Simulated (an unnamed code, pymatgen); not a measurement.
# What does LiCu2SnAs2 look like in a diffractometer?

Space group P-3m1 (no. 164), a = 4.0858 Å, c = 6.9321 Å.

| site | atom | x | y | z |
| --- | --- | --- | --- | --- |
| 1a | Sn | 0 | 0 | 0 |
| 2d | As | 2/3 | 1/3 | 0.2655 |
| 2d | Cu | 2/3 | 1/3 | 0.6290 |
| 1b | Li | 0 | 0 | 1/2 |

The structure is made up (other elements in a known structure type) and was relaxed with DFT (PBEsol) in that symmetry; it need not be stable.

Q: Which lines appear with neutrons of λ = 1.225 Å between 10° and 65°, and how strong are they (the 25 strongest lines; isotropic B of 0.85 Å² (Sn), 1.01 Å² (As), 0.86 Å² (Cu) and 1.59 Å² (Li))?

```tsv
2θ (°)	d (Å)	I	hkl
10.138	6.9321	5.4	001
19.936	3.5384	28.3	100
20.357	3.4660	7.9	002
22.413	3.1516	90.9	101
28.644	2.4761	69.0	102
30.742	2.3107	22.1	003
34.893	2.0429	100.0	110
36.428	1.9596	2.5	111
36.913	1.9347	62.8	103
40.510	1.7692	6.5	200
40.733	1.7600	11.1	112
41.869	1.7143	25.1	201
45.746	1.5758	26.6	022
46.350	1.5564	4.8	104
47.180	1.5305	54.7	113
51.701	1.4047	31.2	203
52.436	1.3864	1.7	005
54.514	1.3374	6.9	210
55.605	1.3132	27.7	211
56.652	1.2909	31.2	105
58.798	1.2477	31.9	212
59.305	1.2380	3.0	024
62.570	1.1795	30.1	300
63.897	1.1575	40.1	213
64.541	1.1472	6.8	115
```

The strongest lines are 110 at 34.89°, 101 at 22.41° and 102 at 28.64°. Calculated with pymatgen: kinematic powder neutron diffraction, constant wavelength, bound coherent scattering lengths of natural elements, Lorentz factor 1/(sin² θ cos θ), nuclear scattering alone. In this Laue class inequivalent planes fall at the same angle; a line is named by one strong member, which may differ between radiations.

Intensity goes as |F|² × multiplicity × Lorentz factor, with F = Σ b exp(−B s²) × Σ exp 2πi(hx + ky + lz) over the elements, s = sin θ/λ (b in fm):

| hkl | s (Å⁻¹) | Sn: b·T × phase sum | As: b·T × phase sum | Cu: b·T × phase sum | Li: b·T × phase sum | abs F | m | L | I |
| --- | --- | --- | --- | --- | --- | --- | --- | --- | --- |
| 110 | 0.245 | 5.92 × (1.00) | 6.19 × (2.00) | 7.33 × (2.00) | -1.73 × (1.00) | 31.2 | 6 | 11.7 | 100.0 |
| 100 | 0.141 | 6.12 × (1.00) | 6.45 × (-1.00) | 7.59 × (-1.00) | -1.84 × (1.00) | 9.8 | 6 | 33.9 | 28.3 |
| 102 | 0.202 | 6.01 × (1.00) | 6.31 × (0.65) | 7.45 × (1.78) | -1.78 × (1.00) | 21.6 | 6 | 16.9 | 69.0 |

For 110, |F| is 90 % of what all atoms in phase would give; for 100 it is 27 %.

Run times and hardware (LiCu2SnAs2), all on 4 threads of AMD EPYC 7B13 (Zen 3), shared host:

| program | run | level | atoms | k-mesh | cutoff | wall time |
| --- | --- | --- | --- | --- | --- | --- |
| pymatgen | neutron powder pattern | – | – | – | – | 1.3 s |
| unnamed code | cell relaxation | PBEsol, spin-polarised | 6 | 8×8×4 | 420 eV | 41 s |

[Logs are printed without paths, hosts, clocks, repeated set-up lines and the standing remarks that a program may print on its own settings, such as how far it seeks lower states.]

[A formula made up here can match a known compound.]
